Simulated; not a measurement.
**Dielectric response of Na2S (111) films**

Wanted: ε of antifluorite Na2S (111) by finite fields on slabs, and the band edges against the vacuum where run.

Calculated with an electronic-structure code; plane-wave DFT, PBE, built-in PAW (set soft_1); PAW set soft_1, in the first sound run; inputs show where later runs differ.

This is a report of a sequence of runs, with most program output left out.

**1. The starting structure**

The cell holds 6 atoms: 4 Na and 2 S. Cell: a = 4.624 Å, b = 4.624 Å, c = 23.664 Å, α = 90.0°, β = 90.0°, γ = 120.0°. It derives from Na2S (antifluorite Na2S). Vacuum lies along c.

**2. Relaxing the slab, 6 atoms, units 2**

The structure is relaxed first, because levels and dipoles at a surface follow the positions of the outer atoms.

Input file input.yaml:

```yaml
crystal:
  lattice:
    - [4.62447835, 0.0, 0.0]
    - [-2.31223917, 4.00491573, 0.0]
    - [0.0, 0.0, 23.6638061408]
  atoms:
    - { symbol: Na, position: [0.66666667, 0.33333333, 0.3803276593] }
    - { symbol: S, position: [0.33333333, 0.66666667, 0.4202184395] }
    - { symbol: Na, position: [0.0, 0.0, 0.4601092198] }
    - { symbol: Na, position: [0.33333333, 0.66666667, 0.5398907802] }
    - { symbol: S, position: [0.0, 0.0, 0.5797815605] }
    - { symbol: Na, position: [0.66666667, 0.33333333, 0.6196723407] }
kpoints:
  mp_grid: { grid: [6, 6, 1] }
hamiltonian:
  xc: pbe
  pseudopotentials: { kind: paw, paw: { folder: soft_1 } }
scf:
  occupations: { method: fixed }
  convergence: { dr2_threshold: 1.0e-09 }
efield:
  axis: 3
  dipole_correction: true
  ramp_position: 0.97
  ramp_width: 0.06
relax:
  f_tol: 0.003
  max_steps: 100
output:
  eigenvalues: true
  write_potential: true
  write_density: true
  volumetric_format: npy
```

On the command line:

```console
> dft run input.yaml --threads 4 --pin off --max-ram 8192MiB --backend cpu --events-out ev --progress --plain --runs-dir out
```

Elapsed: 13 s, on 4 threads of Arm Neoverse V1, shared host; peak memory 0.64 GiB.

The steps of the relaxation:

| step | energy less that of the first step (eV) | largest force component (eV/Å) |
| --- | --- | --- |
| 1 | 0.0000 | 0.2419 |
| 2 | -0.0192 | 0.0522 |
| 3 | -0.0202 | 0.0031 |
| 4 | -0.0202 | 0.0004 |

The run keeps the 6 symmetry operations that it works with, so distortions that break them were not tested.

The atoms that moved most (Å):

| atom | dx | dy | dz | length |
| --- | --- | --- | --- | --- |
| Na6 | 0.000 | 0.000 | -0.070 | 0.070 |
| Na1 | 0.000 | 0.000 | 0.070 | 0.070 |
| S5 | 0.000 | 0.000 | 0.036 | 0.036 |
| S2 | 0.000 | 0.000 | -0.036 | 0.036 |
| Na4 | 0.000 | 0.000 | -0.017 | 0.017 |
| Na3 | 0.000 | 0.000 | 0.017 | 0.017 |

Final coordinates:

```xyz
6
Lattice="4.6245 0.0000 0.0000 -2.3122 4.0049 0.0000 0.0000 0.0000 23.6638" Properties=species:S:1:pos:R:3
Na    2.3122    1.3350    9.0699
S     0.0000    2.6699    9.9079
Na    0.0000    0.0000   10.9051
Na    0.0000    2.6699   12.7587
S     0.0000    0.0000   13.7560
Na    2.3122    1.3350   14.5939
```

This step gave:

```yaml
gap_on_the_k_mesh: 2.387 eV
dipole_along_the_normal: -8.87e-8 e·Å
ionisation_energy_upper_face: 4.016 eV
electron_affinity_upper_face: 1.630 eV
```

Running mean over 3.776 Å of the planar mean; the ramp of the sawtooth is left out. Table of electron's electrostatic potential energy less the highest filled level by z:

| z (Å) | electron's electrostatic potential energy less the highest filled level (eV) |
| --- | --- |
| 3 | 4.02 |
| 4 | 4.02 |
| 5 | 4.01 |
| 6 | 3.98 |
| 7 | 3.49 |
| 8 | 1.72 |
| 9 | 0.131 |
| 10 | -0.655 |
| 11 | -0.817 |
| 12 | -0.645 |
| 13 | -0.807 |
| 14 | -0.561 |
| 15 | 0.668 |
| 16 | 2.31 |
| 17 | 3.83 |
| 18 | 4.00 |
| 19 | 4.01 |
| 20 | 4.02 |

The relaxation took 4 steps and lowered the energy by 0.020 eV; the largest force on the free atoms ends at 3.6e-4 eV/Å.

The gap is 2.39 eV, with the valence edge 4.02 eV and the conduction edge 1.63 eV under the upper vacuum level.

**3. Single point, 6 atoms, units 2, field 0.1 V/Å**

A sawtooth potential applies the field, turning back in the middle of the vacuum. With the dipole correction the typed value is the field outside the slab. The induced dipole is small, so the SCF threshold is tight.

Input file input.yaml:

```yaml
crystal:
  lattice:
    - [4.6244783498, -2.9e-09, 0.0]
    - [-2.3122391724, 4.0049157316, 0.0]
    - [0.0, 0.0, 23.6638061408]
  atoms:
    - { symbol: Na, position: [0.6666666667, 0.3333333333, 0.38328341] }
    - { symbol: S, position: [0.3333333333, 0.6666666667, 0.41869218] }
    - { symbol: Na, position: [0.0, 0.0, 0.46083405] }
    - { symbol: Na, position: [0.3333333333, 0.6666666667, 0.5391659494] }
    - { symbol: S, position: [0.0, 0.0, 0.5813078215] }
    - { symbol: Na, position: [0.6666666667, 0.3333333333, 0.6167165891] }
kpoints:
  mp_grid: { grid: [6, 6, 1] }
hamiltonian:
  xc: pbe
  pseudopotentials: { kind: paw, paw: { folder: soft_1 } }
scf:
  occupations: { method: fixed }
  convergence: { dr2_threshold: 1.0e-10 }
efield:
  axis: 3
  dipole_correction: true
  ramp_position: 0.97
  ramp_width: 0.06
  amplitude: 0.1
output:
  write_potential: true
  write_density: true
  volumetric_format: npy
```

It took 5.3 s on 4 threads; peak memory 0.59 GiB.

Numbers from this step:

| Property | Result |
| --- | --- |
| gap on the k-mesh | 2.331 eV |
| dipole along the normal | 0.06333 e·Å |

The dipole is 0.0633 e·Å, and the gap on the mesh 2.331 eV.

**4. Atoms held, 6 atoms, units 2, field -0.1 V/Å**

input.yaml, as its differences from that of step 3:

```diff
@@ -25,3 +25,3 @@
   ramp_width: 0.06
-  amplitude: 0.1
+  amplitude: -0.1
 output:
```

Elapsed: 3.8 s, on 4 threads; peak memory 0.59 GiB.

The dipole is -0.0633 e·Å, and the gap on the mesh 2.331 eV.

**5. Response with the atoms held, 6 atoms, units 2**

This step: plane-wave DFT, PBE, built-in PAW (set soft_1); response to a field along the normal, atoms held; PAW set soft_1.

The two fields give this film's response with the atoms held: the electronic part.

This step gave:

| Item | Value |
| --- | --- |
| equivalent conductor thickness p/(ε₀AE) | 6.187 Å |
| distance between the outer atoms | 5.524 Å |
| thickness | 7.552 Å |

Local field over the applied field, running mean. From the potentials at -0.1 and 0.1 V/Å; running mean over 3.776 Å, taken twice. Table of local field over applied field by z:

| z (Å) | local field over applied field |
| --- | --- |
| 4.5 | 0.981 |
| 5.0 | 0.966 |
| 5.5 | 0.936 |
| 6.0 | 0.890 |
| 6.5 | 0.829 |
| 7.0 | 0.753 |
| 7.5 | 0.667 |
| 8.0 | 0.575 |
| 8.5 | 0.488 |
| 9.0 | 0.412 |
| 9.5 | 0.351 |
| 10.0 | 0.306 |
| 10.5 | 0.276 |
| 11.0 | 0.261 |
| 11.5 | 0.255 |
| 12.0 | 0.255 |
| 12.5 | 0.258 |
| 13.0 | 0.270 |
| 13.5 | 0.294 |
| 14.0 | 0.334 |
| 14.5 | 0.390 |
| 15.0 | 0.462 |
| 15.5 | 0.546 |
| 16.0 | 0.637 |
| 16.5 | 0.726 |
| 17.0 | 0.806 |
| 17.5 | 0.872 |
| 18.0 | 0.923 |
| 18.5 | 0.958 |
| 19.0 | 0.979 |
| 19.5 | 0.941 |

Electrons, planar mean, per unit field. The induced electron density by z:

z (Å), induced electron density (e/Å³ per V/Å) and a bar from the least value:
```
      4.5    0.00001 ###############
      5.0    0.00003 ###############
      5.5    0.00007 ###############
      6.0    0.00016 ################
      6.5    0.00035 ################
      7.0    0.00072 ##################
      7.5    0.00139 ######################
      8.0    0.00235 ###########################
      8.5    0.00303 ##############################
      9.0    0.00205 #########################
      9.5   -0.00005 ###############
     10.0    0.00013 ###############
     10.5   -0.00088 ##########
     11.0   -0.00253 ##
     11.5   -0.00178 ######
     12.0    0.00096 ####################
     12.5    0.00254 ############################
     13.0    0.00164 #######################
     13.5   -0.00009 ##############
     14.0    0.00016 ################
     14.5   -0.00130 ########
     15.0   -0.00293 
     15.5   -0.00267 #
     16.0   -0.00168 ######
     16.5   -0.00090 ##########
     17.0   -0.00044 #############
     17.5   -0.00021 ##############
     18.0   -0.00009 ##############
     18.5   -0.00004 ###############
     19.0   -0.00002 ###############
     19.5   -0.00001 ###############
```

By hand: between -0.1 and 0.1 V/Å the dipole changes by 0.1267 e·Å, a slope of 0.6333 e·Å²/V. A perfect conductor of thickness t has p = ε₀AEt, so t = 180.95 × 0.6333 / 18.521 = 6.19 Å (e/ε₀ = 180.95 V·Å, A in Å²).

The induced dipole is that of a conductor 6.19 Å thick.

**6. Field on, atoms free, 6 atoms, field 0.05 V/Å**

This step: plane-wave DFT, PBE, built-in PAW (set soft_1); PAW set soft_1.

Now the atoms may follow the field. A weak field makes forces of meV/Å to tens of meV/Å, so the force tolerance is set well below the usual one.

input.yaml, as its differences from that of step 4:

```diff
@@ -25,3 +25,6 @@
   ramp_width: 0.06
-  amplitude: -0.1
+  amplitude: 0.05
+relax:
+  f_tol: 0.0006
+  max_steps: 70
 output:
```

Elapsed: 7.6 s, on 4 threads; peak memory 0.6 GiB.

Hardly anything moved in the relaxation; the energy changed by under 0.2 meV an atom.

This step gave:

* gap on the k-mesh: 2.382 eV
* dipole along the normal: 0.03948 e·Å

The relaxation took 3 steps and lowered the energy by 2.0e-4 eV; the largest force on the free atoms ends at 2.5e-4 eV/Å.

The dipole is 0.0395 e·Å, and the gap on the mesh 2.382 eV.

**7. Relaxing in the field, 6 atoms, field -0.05 V/Å**

The opposite sign, again from the field-free geometry; the difference of the two cancels what relaxes without a field.

input.yaml, as its differences from that of step 6:

```diff
@@ -25,3 +25,3 @@
   ramp_width: 0.06
-  amplitude: 0.05
+  amplitude: -0.05
 relax:
```

The job ended after 7.8 s (4 threads; peak memory 0.6 GiB; 26 s of CPU time).

No atom moved by 0.005 Å in the relaxation.

The relaxation took 3 steps and lowered the energy by 2.0e-4 eV; the largest force on the free atoms ends at 2.5e-4 eV/Å.

The dipole is -0.0395 e·Å, and the gap on the mesh 2.382 eV.

**8. Response with the atoms relaxed, 6 atoms, units 2**

This step: plane-wave DFT, PBE, built-in PAW (set soft_1); response to a field along the normal, atoms relaxed; PAW set soft_1.

The two relaxed runs give the static response.

Numbers from this step:

```
equivalent conductor thickness p/(ε₀AE) : 7.715 Å
```

Local field over the applied field, running mean. From the potentials at -0.05 and 0.05 V/Å; running mean over 3.776 Å, taken twice. Local field over applied field against z:

| z (Å) | local field over applied field |
| --- | --- |
| 4.5 | 0.985 |
| 5.0 | 0.981 |
| 5.5 | 0.927 |
| 6.0 | 0.823 |
| 6.5 | 0.742 |
| 7.0 | 0.668 |
| 7.5 | 0.562 |
| 8.0 | 0.443 |
| 8.5 | 0.318 |
| 9.0 | 0.196 |
| 9.5 | 0.187 |
| 10.0 | 0.182 |
| 10.5 | 0.162 |
| 11.0 | 0.143 |
| 11.5 | 0.120 |
| 12.0 | 0.118 |
| 12.5 | 0.134 |
| 13.0 | 0.156 |
| 13.5 | 0.175 |
| 14.0 | 0.190 |
| 14.5 | 0.180 |
| 15.0 | 0.273 |
| 15.5 | 0.404 |
| 16.0 | 0.524 |
| 16.5 | 0.637 |
| 17.0 | 0.719 |
| 17.5 | 0.795 |
| 18.0 | 0.892 |
| 18.5 | 0.974 |
| 19.0 | 0.984 |
| 19.5 | 0.947 |

The induced dipole is that of a conductor 7.71 Å thick.

**9. Relaxing the slab, 9 atoms, units 3**

This step: plane-wave DFT, PBE, built-in PAW (set soft_1); PAW set soft_1.

System of this step: Na2S (111), 3 units. The cell holds 9 atoms: 6 Na and 3 S. Its edges and angles: a = 4.624 Å, b = 4.624 Å, c = 27.440 Å, α = 90.0°, β = 90.0°, γ = 120.0°. It derives from Na2S (antifluorite Na2S). Vacuum lies along c.

The next thickness, treated alike, so that differences show the interior and the faces cancel.

Input file input.yaml:

```yaml
crystal:
  lattice:
    - [4.62447835, 0.0, 0.0]
    - [-2.31223917, 4.00491573, 0.0]
    - [0.0, 0.0, 27.4396769013]
  atoms:
    - { symbol: Na, position: [0.66666667, 0.33333333, 0.3279922002] }
    - { symbol: S, position: [0.33333333, 0.66666667, 0.3623937602] }
    - { symbol: Na, position: [0.0, 0.0, 0.3967953201] }
    - { symbol: Na, position: [0.33333333, 0.66666667, 0.46559844] }
    - { symbol: S, position: [0.0, 0.0, 0.5] }
    - { symbol: Na, position: [0.66666667, 0.33333333, 0.53440156] }
    - { symbol: Na, position: [0.0, 0.0, 0.6032046799] }
    - { symbol: S, position: [0.66666667, 0.33333333, 0.6376062398] }
    - { symbol: Na, position: [0.33333333, 0.66666667, 0.6720077998] }
kpoints:
  mp_grid: { grid: [6, 6, 1] }
hamiltonian:
  xc: pbe
  pseudopotentials: { kind: paw, paw: { folder: soft_1 } }
scf:
  occupations: { method: fixed }
  convergence: { dr2_threshold: 1.0e-09 }
efield:
  axis: 3
  dipole_correction: true
  ramp_position: 0.97
  ramp_width: 0.06
relax:
  f_tol: 0.003
  max_steps: 100
output:
  eigenvalues: true
  write_potential: true
  write_density: true
  volumetric_format: npy
  elf: true
```

Elapsed: 26 s, on 4 threads; peak memory 0.82 GiB.

Relaxation path:

| step | energy less that of the first step (eV) | largest force component (eV/Å) |
| --- | --- | --- |
| 1 | 0.0000 | 0.2403 |
| 2 | -0.0193 | 0.0394 |
| 3 | -0.0200 | 0.0052 |
| 4 | -0.0200 | 0.0007 |

The run keeps the 6 symmetry operations that it works with, so distortions that break them were not tested.

The atoms that moved most (Å):

| atom | dx | dy | dz | length |
| --- | --- | --- | --- | --- |
| Na1 | 0.000 | 0.000 | 0.056 | 0.056 |
| Na9 | 0.000 | 0.000 | -0.056 | 0.056 |
| S2 | 0.000 | 0.000 | -0.048 | 0.048 |
| S8 | 0.000 | 0.000 | 0.048 | 0.048 |
| Na6 | 0.000 | 0.000 | 0.018 | 0.018 |
| Na4 | 0.000 | 0.000 | -0.018 | 0.018 |

The relaxation took 4 steps and lowered the energy by 0.020 eV; the largest force on the free atoms ends at 6.9e-4 eV/Å.

The gap is 2.40 eV, with the valence edge 4.01 eV and the conduction edge 1.61 eV under the upper vacuum level.

**10. Single point, 9 atoms, units 3, field 0.1 V/Å**

Input file input.yaml:

```yaml
crystal:
  lattice:
    - [4.6244783498, -2.9e-09, 0.0]
    - [-2.3122391724, 4.0049157316, 0.0]
    - [0.0, 0.0, 27.4396769013]
  atoms:
    - { symbol: Na, position: [0.6666666667, 0.3333333333, 0.3300152685] }
    - { symbol: S, position: [0.3333333333, 0.6666666667, 0.3606371885] }
    - { symbol: Na, position: [0.0, 0.0, 0.396624113] }
    - { symbol: Na, position: [0.3333333333, 0.6666666667, 0.464948858] }
    - { symbol: S, position: [0.0, 0.0, 0.4999999993] }
    - { symbol: Na, position: [0.6666666667, 0.3333333333, 0.5350511421] }
    - { symbol: Na, position: [0.0, 0.0, 0.6033758878] }
    - { symbol: S, position: [0.6666666667, 0.3333333333, 0.6393628108] }
    - { symbol: Na, position: [0.3333333333, 0.6666666667, 0.669984732] }
kpoints:
  mp_grid: { grid: [6, 6, 1] }
hamiltonian:
  xc: pbe
  pseudopotentials: { kind: paw, paw: { folder: soft_1 } }
scf:
  occupations: { method: fixed }
  convergence: { dr2_threshold: 1.0e-10 }
efield:
  axis: 3
  dipole_correction: true
  ramp_position: 0.97
  ramp_width: 0.06
  amplitude: 0.1
output:
  write_potential: true
  write_density: true
  volumetric_format: npy
```

The job ended after 8 s (4 threads; peak memory 0.77 GiB).

The dipole is 0.0912 e·Å, and the gap on the mesh 2.263 eV.

**11. Atoms held, 9 atoms, units 3, field -0.1 V/Å**

input.yaml, as its differences from that of step 10:

```diff
@@ -28,3 +28,3 @@
   ramp_width: 0.06
-  amplitude: 0.1
+  amplitude: -0.1
 output:
```

Elapsed: 7.2 s, on 4 threads; peak memory 0.77 GiB.

The dipole is -0.0912 e·Å, and the gap on the mesh 2.263 eV.

**12. Response with the atoms held, 9 atoms, units 3**

This step: plane-wave DFT, PBE, built-in PAW (set soft_1); response to a field along the normal, atoms held; PAW set soft_1.

Local field over the applied field, running mean. From the potentials at -0.1 and 0.1 V/Å; running mean over 3.776 Å, taken twice. Table of local field over applied field by z:

| z (Å) | local field over applied field |
| --- | --- |
| 4.5 | 0.975 |
| 5.0 | 0.965 |
| 5.5 | 0.934 |
| 6.0 | 0.889 |
| 6.5 | 0.827 |
| 7.0 | 0.751 |
| 7.5 | 0.664 |
| 8.0 | 0.573 |
| 8.5 | 0.486 |
| 9.0 | 0.411 |
| 9.5 | 0.352 |
| 10.0 | 0.308 |
| 10.5 | 0.282 |
| 11.0 | 0.270 |
| 11.5 | 0.268 |
| 12.0 | 0.271 |
| 12.5 | 0.275 |
| 13.0 | 0.277 |
| 13.5 | 0.278 |
| 14.0 | 0.278 |
| 14.5 | 0.277 |
| 15.0 | 0.275 |
| 15.5 | 0.271 |
| 16.0 | 0.268 |
| 16.5 | 0.271 |
| 17.0 | 0.284 |
| 17.5 | 0.313 |
| 18.0 | 0.358 |
| 18.5 | 0.419 |
| 19.0 | 0.496 |
| 19.5 | 0.584 |
| 20.0 | 0.675 |
| 20.5 | 0.761 |
| 21.0 | 0.835 |
| 21.5 | 0.895 |
| 22.0 | 0.939 |
| 22.5 | 0.968 |
| 23.0 | 0.971 |

The induced dipole is that of a conductor 8.91 Å thick.

**13. Field on, atoms free, 9 atoms, units 3, field 0.05 V/Å**

This step: plane-wave DFT, PBE, built-in PAW (set soft_1); PAW set soft_1.

The same pair of relaxations in the field for this thickness.

input.yaml, as its differences from that of step 11:

```diff
@@ -28,3 +28,6 @@
   ramp_width: 0.06
-  amplitude: -0.1
+  amplitude: 0.05
+relax:
+  f_tol: 0.0006
+  max_steps: 70
 output:
```

The job ended after 13 s (4 threads; peak memory 0.76 GiB).

The steps of the relaxation:

| step | energy less that of the first step (eV) | largest force component (eV/Å) |
| --- | --- | --- |
| 1 | 0.0000 | 0.0275 |
| 2 | -0.0003 | 0.0051 |
| 3 | -0.0003 | 0.0003 |

The run keeps the 6 symmetry operations that it works with, so distortions that break them were not tested.

Final coordinates:

```xyz
9
Lattice="4.6245 0.0000 0.0000 -2.3122 4.0049 0.0000 0.0000 0.0000 27.4397" Properties=species:S:1:pos:R:3
Na    2.3122    1.3350    9.0600
S     0.0000    2.6699    9.8908
Na    0.0000    0.0000   10.8836
Na    0.0000    2.6699   12.7589
S     0.0000    0.0000   13.7157
Na    2.3122    1.3350   14.6825
Na    0.0000    0.0000   16.5577
S     2.3122    1.3350   17.5398
Na    0.0000    2.6699   18.3896
```

The relaxation took 3 steps and lowered the energy by 2.7e-4 eV; the largest force on the free atoms ends at 3.4e-4 eV/Å.

The dipole is 0.0562 e·Å, and the gap on the mesh 2.386 eV.

**14. Relaxing in the field, 9 atoms, units 3, field -0.05 V/Å**

input.yaml, as its differences from that of step 13:

```diff
@@ -28,3 +28,3 @@
   ramp_width: 0.06
-  amplitude: 0.05
+  amplitude: -0.05
 relax:
```

Elapsed: 15 s, on 4 threads; peak memory 0.76 GiB.

Relaxation path:

| step | energy less that of the first step (eV) | largest force component (eV/Å) |
| --- | --- | --- |
| 1 | 0.0000 | 0.0275 |
| 2 | -0.0003 | 0.0051 |
| 3 | -0.0003 | 0.0003 |

The run keeps the 6 symmetry operations that it works with, so distortions that break them were not tested.

The relaxation took 3 steps and lowered the energy by 2.7e-4 eV; the largest force on the free atoms ends at 3.4e-4 eV/Å.

The dipole is -0.0562 e·Å, and the gap on the mesh 2.386 eV.

**15. Response with the atoms relaxed, 9 atoms, units 3**

This step: plane-wave DFT, PBE, built-in PAW (set soft_1); response to a field along the normal, atoms relaxed; PAW set soft_1.

Local field over the applied field, running mean. From the potentials at -0.05 and 0.05 V/Å; running mean over 3.776 Å, taken twice. Table of local field over applied field by z:

| z (Å) | local field over applied field |
| --- | --- |
| 4.5 | 0.979 |
| 5.0 | 0.983 |
| 5.5 | 0.928 |
| 6.0 | 0.824 |
| 6.5 | 0.744 |
| 7.0 | 0.670 |
| 7.5 | 0.561 |
| 8.0 | 0.440 |
| 8.5 | 0.314 |
| 9.0 | 0.189 |
| 9.5 | 0.181 |
| 10.0 | 0.174 |
| 10.5 | 0.134 |
| 11.0 | 0.112 |
| 11.5 | 0.120 |
| 12.0 | 0.133 |
| 12.5 | 0.158 |
| 13.0 | 0.170 |
| 13.5 | 0.150 |
| 14.0 | 0.152 |
| 14.5 | 0.171 |
| 15.0 | 0.155 |
| 15.5 | 0.132 |
| 16.0 | 0.118 |
| 16.5 | 0.112 |
| 17.0 | 0.139 |
| 17.5 | 0.177 |
| 18.0 | 0.179 |
| 18.5 | 0.201 |
| 19.0 | 0.331 |
| 19.5 | 0.455 |
| 20.0 | 0.576 |
| 20.5 | 0.680 |
| 21.0 | 0.752 |
| 21.5 | 0.835 |
| 22.0 | 0.940 |
| 22.5 | 0.984 |
| 23.0 | 0.976 |

The induced dipole is that of a conductor 10.99 Å thick.

[end of part 1 of 3]

[Logs are printed without paths, hosts, clocks, repeated set-up lines and the standing remarks that a program may print on its own settings, such as how far it seeks lower states.]

[Hosts, paths, dates, database ids (printed as entryN), source tags and the programs' standing remarks are cut or masked in the printed files.]

[Maps of the electrostatic potential energy from the program leave out the sawtooth potential of an applied field or a dipole correction, so their vacuum need not be flat; planar profiles and work functions include it.]
